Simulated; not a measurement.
**Lattice dynamics of Rb2HgSO (built on the sites of a database entry of Rb2HgO2)**

Task: relax Rb2HgSO (built on the sites of a database entry of Rb2HgO2), then find its harmonic phonons.

Calculated with an electronic-structure code; DFT PBEsol, scalar-relativistic, plane waves, PAW.

The structure was built from a prototype and need not be the compound's stable phase.

## Step 1: The starting structure

It takes space group I4mm (No. 107, tetragonal). Conventional cell: a = 4.178 Å, b = 4.178 Å, c = 14.374 Å, α = 90.00°, β = 90.00°, γ = 90.00°. Rb has 1 S at 2.79 Å and 4 O at 2.98 Å nearest. Nearest to Rb lie 1 O at 2.79 Å and 4 S at 2.98 Å. Hg has 1 S at 1.99 Å and 1 O at 1.99 Å nearest. Nearest to S lie 1 Hg at 1.99 Å and 5 Rb at 2.79 to 2.98 Å. O has 1 Hg at 1.99 Å and 5 Rb at 2.79 to 2.98 Å nearest. Farther neighbours and most contacts between anions are not listed.

## Step 2: Coarse relaxation

The start is far from rest, so a relaxation with loose tolerances brings it close first.

input.yaml reads:

```yaml
crystal:
  lattice:
    - [-2.08911, 2.08911, 7.18696]
    - [2.08911, -2.08911, 7.18696]
    - [2.08911, 2.08911, -7.18696]
  atoms:
    - { symbol: Rb, position: [0.333, 0.333, 0.0] }
    - { symbol: Rb, position: [0.667, 0.667, 0.0] }
    - { symbol: Hg, position: [0.0, 0.0, 0.0] }
    - { symbol: S, position: [0.1387, 0.1387, 0.0] }
    - { symbol: O, position: [0.8613, 0.8613, 0.0] }
kpoints:
  mp_grid: { grid: [6, 6, 6] }
hamiltonian:
  xc: pbesol
scf:
  occupations: { method: gaussian, width: 0.1 }
output:
  forces: true
  stress: true
  eigenvalues: true
relax:
  adjacent_minimum: "off"
  f_tol: 0.05
  max_steps: 80
  cell: { stress_tol: 0.5 }
```

Started as:

```console
$ dft run input.yaml --threads 8 --pin off --max-ram 14336MiB --backend cpu --events-out ev --progress --plain --runs-dir out
```

Numbers of over 12 decimals in the logs are rounded to 6 here.

Output:

```text
The last accepted step is kept in <dir> (removed where the run ends without a failure and the disk answers)
[...]
- [-2.227376, 2.227376, 7.604944]
    - [2.227376, -2.227376, 7.604944]
    - [2.227376, 2.227376, -7.604944]
  atoms:
    - { symbol: Rb, position: [0.345872, 0.345872, 2.7363945111334584e-17] }
    - { symbol: Rb, position: [0.678130, 0.678130, 4.4222139829966946e-17] }
    - { symbol: Hg, position: [-0.014777, -0.014777, -1.0678335392375255e-17] }
    - { symbol: S, position: [0.134866, 0.134866, 4.75242886096406e-18] }
    - { symbol: O, position: [0.855910, 0.855910, 4.282316370198434e-17] }
[key lines of the parts left out:]
SCF converged after 7 iterations
Free energy (F): -21549.803240 eV
Fermi energy:    5.615583 eV
P = ⅓ Tr σ = 0.3615 GPa (3.615 kbar)
```

It took 9.8 s on 8 threads of AMD EPYC 7B13 (Zen 3), shared host; peak memory 0.66 GiB; 67 s of CPU time.

Relaxation path:

| step | energy less that of the first step (eV) | largest force component (eV/Å) | pressure (GPa) | volume (Å³) |
| --- | --- | --- | --- | --- |
| 1 | 0.0000 | 8.4990 | 11.88 | 125.47 |
| 2 | -1.2803 | 1.1541 | 2.48 | 136.76 |
| 3 | -1.4415 | 0.3692 | 0.12 | 149.51 |
| 4 | -1.4513 | 0.1016 | -0.05 | 150.77 |
| 5 | -1.4520 | 0.0111 | -0.02 | 150.92 |
| 6* | -1.4948 | 0.0123 | 0.36 | 150.92 |

Relaxation steps marked * repeat the geometry before them on a plane-wave basis chosen anew for their cell, so energy and pressure can jump there.

Forces are held to the 8 operations that the run works with; a distortion that breaks them can't arise in this run.

| conventional cell, symmetrised | before | after | change |
| --- | --- | --- | --- |
| a (Å) | 4.178 | 4.455 | +6.6 % |
| b (Å) | 4.178 | 4.455 | +6.6 % |
| c (Å) | 14.374 | 15.210 | +5.8 % |
| volume (Å³/atom) | 25.09 | 30.18 | +20.3 % |

The atoms that moved most (Å, as changes of fractional coordinates times the final cell):

| atom | dx | dy | dz | length |
| --- | --- | --- | --- | --- |
| Hg3 | 0.000 | 0.000 | -0.225 | 0.225 |
| Rb1 | 0.000 | 0.000 | 0.196 | 0.196 |
| Rb2 | 0.000 | 0.000 | 0.169 | 0.169 |
| O5 | 0.000 | 0.000 | -0.082 | 0.082 |
| S4 | 0.000 | 0.000 | -0.058 | 0.058 |

Final coordinates:

```xyz
5
Lattice="-2.2274 2.2274 7.6049 2.2274 -2.2274 7.6049 2.2274 2.2274 -7.6049" Properties=species:S:1:pos:R:3 pbc="T T T"
Rb    0.0000    0.0000    5.2607
Rb    0.0000    0.0000   10.3143
Hg    0.0000    0.0000   -0.2248
S     0.0000    0.0000    2.0513
O     0.0000    0.0000   13.0183
```

Numbers from this step:

```yaml
pressure: 0.3615 GPa
gap_on_the_k_mesh: 1.966 eV
volume_per_atom: 30.18 Å³
direct_gap_on_mesh: 1.966 eV
```

In this step the volume went from 25.09 to 30.18 Å³/atom.

## Step 3: Relaxation

Harmonic phonons are second derivatives at a point where the forces vanish, and they are wanted at zero stress, so atoms and cell are relaxed first.

input.yaml reads:

```yaml
crystal:
  lattice:
    - [-2.2273758967, 2.2273758967, 7.6049440943]
    - [2.2273758967, -2.2273758967, 7.6049440943]
    - [2.2273758967, 2.2273758967, -7.6049440943]
  atoms:
    - { symbol: Rb, position: [0.3458715975, 0.3458715975, 0.0] }
    - { symbol: Rb, position: [0.6781300223, 0.6781300223, 0.0] }
    - { symbol: Hg, position: [-0.014776939, -0.014776939, 0.0] }
    - { symbol: S, position: [0.1348655741, 0.1348655741, 0.0] }
    - { symbol: O, position: [0.8559097451, 0.8559097451, 0.0] }
kpoints:
  mp_grid: { grid: [8, 8, 8] }
hamiltonian:
  xc: pbesol
scf:
  occupations: { method: gaussian, width: 0.02 }
output:
  forces: true
  stress: true
  eigenvalues: true
  write_density: true
  write_potential: true
  elf: true
  volumetric_format: npy
relax:
  adjacent_minimum: "off"
  f_tol: 0.005
  max_steps: 80
  cell: { stress_tol: 0.05 }
```

Output:

```text
[...]
Crystal: 5 atoms, lattice volume = 150.919 Å³
Basis set: ecut = 420 eV, 2969 PW (Γ), FFT grids on a1−a2, a2, a1+a3, exchange–correlation on 90×120×60 points (8 copies of the dense FFT grid, shifted against one another)
Bands: 30, of which v1, the nominal top of the filled ones, is band 25 counted from 1 (24 counted from 0)
Symmetry: 8 space group operations
[...]
k-points: 59 of 512 (time reversal used)
[...]
SCF iter   1: F=—  HF=-21549.814228 eV  |F-HF|=—  |Δ(HF+E_count)|=         —  Δρ=6.63e-3  dr2=7.11e-2  ethr=1.77e-3  ⟨swp⟩=8.0  Hψ=8122  notcnv=0
[...]
SCF iter   8: F=-21549.803270 eV  HF=-21549.803270 eV  |F-HF|=1.55e-8  |Δ(HF+E_count)|=   1.08e-7  Δρ=3.31e-6  dr2=1.72e-8  ethr=2.00e-10  ⟨swp⟩=14.5  Hψ=13605  notcnv=0
SCF 1 converged in 8 iterations: F = -21549.803270 eV  dr2 = 1.72e-8
[...]
relax step   1: F+E_penalty+E_count = -21549.80327010 eV  Δ(F+E_penalty+E_count) = +0.000e0 eV  max|allowed force component| = 1.228e-2 eV/Å  Δτ_max = 0.0000 Å  P = +0.361 GPa  Ω = 150.919 Å³  (8 SCF iters, dr2 threshold 1.00e-7 eV, accepted)
Crystal: 5 atoms, lattice volume = 153.137 Å³
Basis set: ecut = 420 eV, 3017 PW (Γ), FFT grids on a1−a2, a2, a1+a3, exchange–correlation on 90×120×60 points (8 copies of the dense FFT grid, shifted against one another)
[...]
SCF iter   6: F=-21549.804812 eV  HF=-21549.804812 eV  |F-HF|=1.71e-7  |Δ(HF+E_count)|=   9.53e-7  Δρ=9.33e-6  dr2=2.10e-7  ethr=6.73e-10  ⟨swp⟩=12.2  Hψ=14728  notcnv=0
SCF 2 converged in 6 iterations: F = -21549.804812 eV  dr2 = 2.10e-7
relax step   2: F+E_penalty+E_count = -21549.80481187 eV  Δ(F+E_penalty+E_count) = -1.542e-3 eV  max|allowed force component| = 1.143e-2 eV/Å  Δτ_max = 0.0067 Å  P = +0.057 GPa  Ω = 153.137 Å³  energy of the carried Pulay correction = -1.319e-3 eV  (6 SCF iters, dr2 threshold 3.37e-7 eV, accepted)
Crystal: 5 atoms, lattice volume = 153.563 Å³
Basis set: ecut = 420 eV, 3033 PW (Γ), FFT grids on a1−a2, a2, a1+a3, exchange–correlation on 90×120×60 points (8 copies of the dense FFT grid, shifted against one another)
[...]
SCF iter   7: F=-21549.804709 eV  HF=-21549.804709 eV  |F-HF|=4.20e-9  |Δ(HF+E_count)|=   3.58e-8  Δρ=8.90e-7  dr2=2.79e-9  ethr=2.18e-11  ⟨swp⟩=8.8  Hψ=11138  notcnv=0
SCF 3 converged in 7 iterations: F = -21549.804709 eV  dr2 = 2.79e-9
relax step   3: F+E_penalty+E_count = -21549.80470908 eV  Δ(F+E_penalty+E_count) = +1.028e-4 eV  max|allowed force component| = 7.646e-3 eV/Å  Δτ_max = 0.0069 Å  P = -0.007 GPa  Ω = 153.563 Å³  energy of the carried Pulay correction = -1.571e-3 eV  (7 SCF iters, dr2 threshold 1.09e-8 eV, accepted)
[...]
relax step   4: F+E_penalty+E_count = -21549.80468494 eV  Δ(F+E_penalty+E_count) = +2.413e-5 eV  max|allowed force component| = 4.022e-3 eV/Å  Δτ_max = 0.0023 Å  P = -0.010 GPa  Ω = 153.644 Å³  energy of the carried Pulay correction = -1.619e-3 eV  (6 SCF iters, dr2 threshold 3.65e-9 eV, accepted)
Basis set: ecut = 420 eV, 3033 PW (Γ), FFT grids on a1−a2, a2, a1+a3, exchange–correlation on 90×120×64 points (8 copies of the dense FFT grid, shifted against one another)
[...]
SCF iter   7: F=-21549.806509 eV  HF=-21549.806509 eV  |F-HF|=5.09e-11  |Δ(HF+E_count)|=   1.19e-9  Δρ=1.09e-7  dr2=4.03e-11  ethr=1.00e-12  ⟨swp⟩=6.4  Hψ=8799  notcnv=0
SCF 5 converged in 7 iterations: F = -21549.806509 eV  dr2 = 4.03e-11
relax step   5: F+E_penalty+E_count = -21549.80650927 eV  Δ(F+E_penalty+E_count) = -1.824e-3 eV  max|allowed force component| = 3.834e-3 eV/Å  Δτ_max = 0.0000 Å  P = +0.008 GPa  Ω = 153.644 Å³  stress off target by 2.30e-2 GPa  SCF on the basis re-selected at this cell (its energy is not comparable with the rows above)  (7 SCF iters)
[...]
SCF converged after 7 iterations
Free energy (F): -21549.806509 eV
[...]
Internal energy: -21549.806509 eV  (E = F + TS)
E sigma→0 (E₀):  -21549.806509 eV
Fermi energy:    5.443172 eV
[...]
--- Forces (eV/Å), atoms counted from 1 ---
  atom   1  Rb    -0.00000000     0.00000000    -0.00051227
  atom   2  Rb     0.00000000    -0.00000000    -0.00068907
  atom   3  Hg     0.00000000    -0.00000000    -0.00286476
  atom   4  S     -0.00000000    -0.00000000     0.00023105
  atom   5  O      0.00000000     0.00000000     0.00383322
  max |Σ_I F_I| component: 1.83e-6 eV/Å
--- Stress (GPa, compression-positive) ---
        0.023026       0.000000      -0.000000
        0.000000       0.023026       0.000000
       -0.000000      -0.000000      -0.020707
  P = ⅓ Tr σ = 0.0084 GPa (0.084 kbar)
--- Band table (eV; the first three rows and the last of 59) ---
  k-point 0: bands = [... 21 lower, 3.4876, 3.4876, 4.4648, 4.4648, 6.4214, 8.9019, 9.6253, 9.8441, ... 1 higher]
  k-point 1: bands = [... 21 lower, 3.2549, 3.4262, 4.1878, 4.3792, 6.6394, 9.2122, 9.3157, 9.4568, ... 1 higher]
  k-point 2: bands = [... 21 lower, 3.0060, 3.2894, 3.8971, 4.2371, 6.9298, 8.5090, 8.7312, 9.9873, ... 1 higher]
  k-point 58: bands = [... 21 lower, 3.5469, 3.5469, 4.4308, 4.4308, 7.5411, 8.2119, 8.8048, 9.5988, ... 1 higher]
--- Relaxed structure (4 steps of the walk, 4 accepted, 1 SCFs on fresh bases) ---
[...]
cell:  # Å, volume = 153.6442 Å³
    - [-2.245076, 2.245076, 7.620684]
    - [2.245076, -2.245076, 7.620684]
    - [2.245076, 2.245076, -7.620684]
  atoms:
    - { symbol: Rb, position: [0.346130, 0.346130, 1.4187281893463215e-18] }
    - { symbol: Rb, position: [0.677930, 0.677930, 2.3100146775307816e-18] }
    - { symbol: Hg, position: [-0.014806, -0.014806, 0] }
    - { symbol: S, position: [0.134694, 0.134694, 3.7139227545791285e-19] }
    - { symbol: O, position: [0.856053, 0.856053, 3.17955790452184e-18] }
```

Run time: 17 s. Hardware: 8 threads; peak memory 0.8 GiB; 2.1 min of CPU time.

The steps of the relaxation:

| step | energy less that of the first step (eV) | largest force component (eV/Å) | pressure (GPa) | volume (Å³) |
| --- | --- | --- | --- | --- |
| 1 | 0.0000 | 0.0123 | 0.36 | 150.92 |
| 2 | -0.0015 | 0.0114 | 0.06 | 153.14 |
| 3 | -0.0014 | 0.0076 | -0.01 | 153.56 |
| 4 | -0.0014 | 0.0040 | -0.01 | 153.64 |
| 5* | -0.0032 | 0.0038 | 0.01 | 153.64 |

Relaxation steps marked * repeat the geometry before them on a plane-wave basis chosen anew for their cell, so energy and pressure can jump there.

The run keeps the 8 symmetry operations that it works with, so distortions that break them were not tested.

| conventional cell, symmetrised | before | after | change |
| --- | --- | --- | --- |
| a (Å) | 4.455 | 4.490 | +0.8 % |
| b (Å) | 4.455 | 4.490 | +0.8 % |
| c (Å) | 15.210 | 15.241 | +0.2 % |
| volume (Å³/atom) | 30.18 | 30.73 | +1.8 % |

The relaxed structure:

```xyz
5
Lattice="-2.2451 2.2451 7.6207 2.2451 -2.2451 7.6207 2.2451 2.2451 -7.6207" Properties=species:S:1:pos:R:3 pbc="T T T"
Rb    0.0000    0.0000    5.2755
Rb    0.0000    0.0000   10.3326
Hg    0.0000    0.0000   -0.2257
S     0.0000    0.0000    2.0529
O     0.0000    0.0000   13.0474
```

Numbers from this step:

```
pressure           : 0.008448 GPa
gap on the k-mesh  : 1.957 eV
volume per atom    : 30.73 Å³
direct gap on mesh : 1.957 eV
```

ELF in the ab plane of the cell as run, not the conventional one, at fractional z = 0.000, with atoms of Rb and Hg and S and O within 0.2 Å of it. It is the smooth field of the valence electrons, not physical close to the nuclei.

Ten even steps from '_' (0.00) to '@' (0.89), each cell a mean:
```
##**====**%%@@@@**::________..++%%@@%%++--++##
****++----++####++::__..::..__--##@@%%##**--++
==++++==----==++--....==****::..==%%%%++****--
--======--::::::..__::**%%@@%%==..==%%**++##++
==::--==----::..____..##@@@@@@%%++..++%%%%%%%%
##--::------::..____..**@@%%**##@@++..==%%@@@@
##==....::::::..______==%%@@++::**@@++..==##%%
++--..________________..**@@%%::::%%@@==..--++
::..____________________--##@@%%++**@@%%::__..
______..----..____________--##@@@@%%@@@@++..__
____..==####**==..__________--**%%@@@@%%**::__
____::**@@@@@@%%**--__________..==******==..__
____..**@@@@%%@@@@##--____________..::::....__
::..__--%%@@##++##@@##--________________..::::
##++::__==@@%%::::%%@@**..____________..--++**
@@@@**::..**@@**::++@@@@==______......::++##@@
@@@@@@##::..**@@##**%%@@**..____::::::::==##@@
@@%%%%%%##::..**@@@@@@@@##::____::----::--++%%
%%**--++%%##::..==%%@@@@##--____::----------**
####..__++%%##::..--****==..____..----====--==
==##++..--%%@@**::__..::..____....::--==++++==
====##****%%@@@@++..________..--==--::==++****
**====##%%@@@@@@##::________::++####==--==**##
```
Columns run along a (8.3 Å), rows up along b (8.3 Å). Atoms in or near the plane, at fractional coordinates: Rb at (0.35, 0.35), Rb at (0.68, 0.68), Hg at (0.99, 0.99), S at (0.13, 0.13), O at (0.86, 0.86).

Electrostatic potential energy in the ab plane of the cell as run, not the conventional one, at fractional z = 0.000, with atoms of Rb and Hg and S and O within 0.2 Å of it. With pseudopotentials it is smooth inside the atoms' cores, unlike the true potential.

Ten even steps from '0' (-92 eV) to '9' (9 eV), each cell a mean:
```
55699999999999999888755
44589999999999999766775
55579999999999999854577
87789999999988899975468
99999999999975579997568
99999999999973026999878
99999999999984000699999
99999999999997200279999
99999999999999720058999
99999999999999974358999
99999899999999998778999
99998778999999999999999
99998524799999999999999
99998500279999999999999
99999720027999999999999
99999961004899999999999
88899986202799999999999
76679999755789999999999
75667999988899999999999
86666799999999999998789
88666689999999999997556
68865689999999999997545
46887789999999999998545
```
Columns run along a (8.3 Å; values clipped at the 3rd and 97th percentile), rows up along b (8.3 Å). Atoms in or near the plane, at fractional coordinates: Rb at (0.35, 0.35), Rb at (0.68, 0.68), Hg at (0.99, 0.99), S at (0.13, 0.13), O at (0.86, 0.86).

Valence density in the ab plane of the cell as run, not the conventional one, at fractional z = 0.000, with atoms of Rb and Hg and S and O within 0.2 Å of it. It is the smooth field of the valence electrons, not physical close to the nuclei.

Ten steps, logarithmic in the rise over the least value, from '0' (0 e/Å³) to '9' (15 e/Å³), each cell a mean:
```
98532332110000013454579
98742221111100012576557
77742111111121101478755
35542100001233321257864
22322100001245542135775
31111100000245554212454
21100000000135555421123
11000000000014555542011
00000000000002455553100
00011100000000245553100
00012221000000013443200
00023443100000001222110
00013555420000000011110
00013555542000000000111
11001455554100000000111
22111245555310000000112
34321124555420000000123
44432112455421000111123
44343211133321000122222
34324321011211000124443
44433431000000001135775
64444442100000011125788
96434432100000012323799
```
Columns run along a (8.3 Å), rows up along b (8.3 Å). Atoms in or near the plane, at fractional coordinates: Rb at (0.35, 0.35), Rb at (0.68, 0.68), Hg at (0.99, 0.99), S at (0.13, 0.13), O at (0.86, 0.86).

In this step the volume went from 30.18 to 30.73 Å³/atom.

## Step 4: Tight relaxation

Phonons need a cell at rest on their own settings, so the relaxation is repeated with tight tolerances on forces and stress, using the mesh and the filling of the phonon run that follows.

input.yaml reads:

```yaml
crystal:
  lattice:
    - [-2.245076039, 2.245076039, 7.6206835799]
    - [2.245076039, -2.245076039, 7.6206835799]
    - [2.245076039, 2.245076039, -7.6206835799]
  atoms:
    - { symbol: Rb, position: [0.3461300525, 0.3461300525, 0.0] }
    - { symbol: Rb, position: [0.6779296741, 0.6779296741, 0.0] }
    - { symbol: Hg, position: [-0.0148060988, -0.0148060988, 0.0] }
    - { symbol: S, position: [0.1346937579, 0.1346937579, 0.0] }
    - { symbol: O, position: [0.8560526144, 0.8560526144, 0.0] }
kpoints:
  mp_grid: { grid: [8, 8, 8] }
hamiltonian:
  xc: pbesol
scf:
  occupations: { method: fixed }
output:
  forces: true
  stress: true
  eigenvalues: true
relax:
  adjacent_minimum: "off"
  f_tol: 0.001
  max_steps: 60
  cell: { stress_tol: 0.01 }
```

Output:

```text
[...]
Crystal: 5 atoms, lattice volume = 153.644 Å³
Basis set: ecut = 420 eV, 3033 PW (Γ), FFT grids on a1+a3, a2+a3, a3, exchange–correlation on 64×64×120 points (8 copies of the dense FFT grid, shifted against one another)
Bands: 30, of which v1, the nominal top of the filled ones, is band 25 counted from 1 (24 counted from 0)
Symmetry: 8 space group operations
[...]
cell:  # Å, volume = 153.8017 Å³
    - [-2.246952, 2.246952, 7.615768]
    - [2.246952, -2.246952, 7.615768]
    - [2.246952, 2.246952, -7.615768]
  atoms:
    - { symbol: Rb, position: [0.346162, 0.346162, 0] }
    - { symbol: Rb, position: [0.677808, 0.677808, 0] }
    - { symbol: Hg, position: [-0.014789, -0.014789, 0] }
    - { symbol: S, position: [0.134810, 0.134810, 0] }
    - { symbol: O, position: [0.856009, 0.856009, 0] }
[key lines of the parts left out:]
SCF converged after 7 iterations
Free energy (F): -21549.806554 eV
Fermi energy:    4.454297 eV
P = ⅓ Tr σ = -0.0006 GPa (-0.006 kbar)
```

Run time: 22 s. Hardware: 8 threads; peak memory 0.79 GiB; 2.7 min of CPU time.

Step by step:

| step | energy less that of the first step (eV) | largest force component (eV/Å) | pressure (GPa) | volume (Å³) |
| --- | --- | --- | --- | --- |
| 1 | 0.0000 | 0.0039 | 0.01 | 153.64 |
| 2 | 0.0000 | 0.0018 | 0.00 | 153.72 |
| 3 | 0.0001 | 0.0011 | 0.00 | 153.77 |
| 4 | 0.0001 | 0.0002 | 0.00 | 153.77 |
| 5* | 0.0000 | 0.0002 | 0.00 | 153.77 |
| 6 | 0.0000 | 0.0007 | 0.00 | 153.80 |
| 7* | 0.0000 | 0.0007 | 0.00 | 153.80 |

Relaxation steps marked * repeat the geometry before them on a plane-wave basis chosen anew for their cell, so energy and pressure can jump there.

The run keeps the 8 symmetry operations that it works with, so distortions that break them were not tested.

| conventional cell, symmetrised | before | after | change |
| --- | --- | --- | --- |
| a (Å) | 4.490 | 4.494 | +0.1 % |
| b (Å) | 4.490 | 4.494 | +0.1 % |
| c (Å) | 15.241 | 15.232 | -0.1 % |
| volume (Å³/atom) | 30.73 | 30.76 | +0.1 % |

The relaxed structure:

```xyz
5
Lattice="-2.2470 2.2470 7.6158 2.2470 -2.2470 7.6158 2.2470 2.2470 -7.6158" Properties=species:S:1:pos:R:3 pbc="T T T"
Rb    0.0000    0.0000    5.2726
Rb    0.0000    0.0000   10.3241
Hg    0.0000    0.0000   -0.2253
S     0.0000    0.0000    2.0534
O     0.0000    0.0000   13.0383
```

Numbers from this step:

* pressure: -6.01e-4 GPa
* gap on the k-mesh: 1.959 eV
* volume per atom: 30.76 Å³
* direct gap on mesh: 1.959 eV

The largest force component left is 0.69 meV/Å and the pressure is -0.001 GPa, within the tolerances set. The cell now holds 30.76 Å³/atom.

(Continued in part 2 of 2.)

[Logs are printed without paths, hosts, clocks, repeated set-up lines and the standing remarks that a program may print on its own settings, such as how far it seeks lower states.]

[Hosts, paths, dates, database ids (printed as entryN), source tags and the programs' standing remarks are cut or masked in the printed files.]
